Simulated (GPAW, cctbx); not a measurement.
# Reading charge transfer from structure factors

PbO2, P4_2/mnm (no. 136), a = 5.0543 Å, b = 5.0543 Å, c = 3.4409 Å, α = 90.00°, β = 90.00°, γ = 90.00°.

| atom | mult. | x | y | z |
| --- | --- | --- | --- | --- |
| Pb1 | 2 | 0 | 0 | 0 |
| O1 | 4 | 0.3080 | 0.3080 | 0 |

The structure was built from the rutile structure type, with a starting volume within about 10 % of a database entry's, and then relaxed; it need not be the stable form.

Absolute values of the static structure factors of the conventional cell from DFT (PBE, GPAW) against free spherical atoms, in electrons:

| hkl | d (Å) | free atoms | crystal |
| --- | --- | --- | --- |
| 110 | 3.574 | 152.17 | 151.93 |
| 101 | 2.844 | 134.42 | 133.84 |
| 200 | 2.527 | 122.58 | 121.90 |
| 111 | 2.479 | 19.41 | 20.41 |
| 210 | 2.260 | 13.03 | 13.62 |
| 211 | 1.889 | 133.59 | 134.00 |
| 220 | 1.787 | 136.11 | 136.38 |
| 002 | 1.720 | 141.59 | 142.14 |
| 310 | 1.598 | 116.56 | 116.69 |
| 221 | 1.586 | 6.88 | 6.92 |

**Question.** Which way does charge move, and which reflections show it best?

Project each element's phase sum on the total phase. |F| rises if density moves to atoms that scatter in phase and falls if it moves to atoms that scatter against it; the rule is for low angles, since changes of shape take over beyond. Where all elements are in phase the terms compete, and the compactness of the donor's and the acceptor's density matters too.

| hkl | Pb in phase | O in phase | change (e) | (%) |
| --- | --- | --- | --- | --- |
| 110 | +2.0 | +0.5 | -0.24 | -0.2 |
| 101 | +2.0 | -1.4 | -0.58 | -0.4 |
| 200 | +2.0 | -3.0 | -0.68 | -0.6 |
| 111 | 0.0 | +3.5 | +1.00 | +5.1 |
| 210 | 0.0 | +2.5 | +0.60 | +4.6 |
| 211 | +2.0 | +1.1 | +0.41 | +0.3 |
| 220 | +2.0 | +2.2 | +0.27 | +0.2 |
| 002 | +2.0 | +4.0 | +0.54 | +0.4 |

Low-angle reflections that set elements apart and change by more than 0.05 e: 110, 101, 200, 111, 210 and 211. The signs fit a gain of density on O and a loss on Pb, apart from 211. The best witness is 111, +5.1 %, where O enters with +3.5. The real-space density agrees: Voronoi charges Pb +0.54, O -0.27 e. The shortest bond, Pb–O, has Δρ = +0.01 e/Å³ at its midpoint.

Wall times of the underlying runs (PbO2), on shared hosts:

| program | run | level | atoms | k-mesh | cutoff | hardware | wall time |
| --- | --- | --- | --- | --- | --- | --- | --- |
| GPAW | relaxation | PBE | 6 | 4×3×3 | 900 eV | 4 MPI ranks of Arm Neoverse V2 | 1.8 min |
| GPAW | SCF and density | PBE | 6 | 6×4×4 | 550 eV | 4 MPI ranks of Arm Neoverse V2 | 13 s |
| cctbx | structure factors | – | – | – | – | 1 thread of Arm Neoverse V2 | 0.23 s |

Each time is that of one step. Some steps read the files of earlier runs, which need not all be listed here.
